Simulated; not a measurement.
Computed results, one entry a study.

### ScCl3 bilayer (AA) in a perpendicular field

The cell holds 16 atoms: 12 Cl and 4 Sc. Cell: a = 6.354 Å, b = 6.354 Å, c = 26.816 Å, α = 90.0°, β = 90.0°, γ = 120.0°. Regions: layer 1: ScCl3, 8 atoms (6 Cl and 2 Sc); layer 2: ScCl3, 8 atoms (6 Cl and 2 Sc). Vacuum lies along c.

* method: plane-wave DFT, PBE-D3(BJ), built-in PAW (and 2 further levels or steps)
* program: unnamed code
* settings of one run: cutoff 420 eV, 12×12×1 k-mesh, Fermi-Dirac occupations, smearing width 0.02585 eV, 2 layers, stack ScCl3 bilayer (AA), PAW set soft 2
* cost: 11 runs, 15 min in all on 4 threads of Intel Xeon Platinum 8375C at 2.90GHz (Ice Lake), shared host (the runs of this entry)
* notes: The program’s warnings: xc potential rough in thin density. Semilocal functionals give gaps that are too small, and excitons are not included.
* gap without field: 3.78 eV
* ionisation energy, upper face: 8.11 eV
* electron affinity, upper face: 4.32 eV
* equivalent conductor thickness, atoms held: 7.95 Å
* equivalent conductor thickness, atoms relaxed: 8.70 Å

The induced dipole equals that of a perfect conductor 7.95 Å thick, while the outer atoms lie 8.82 Å apart; an out-of-plane ε follows only once a thickness t is chosen, by 1 − 1/ε = 7.95 Å / t. The gap goes from 3.78 eV to 3.33 eV at -0.25 V/Å. In a field the lowest empty level of a wide-gap layer can be a state in the vacuum, whose place depends on the cell.

[Hosts, paths, dates, database ids (printed as entryN), source tags and the programs' standing remarks are cut or masked in the printed files.]

[Maps of the electrostatic potential energy from the program leave out the sawtooth potential of an applied field or a dipole correction, so their vacuum need not be flat; planar profiles and work functions include it.]
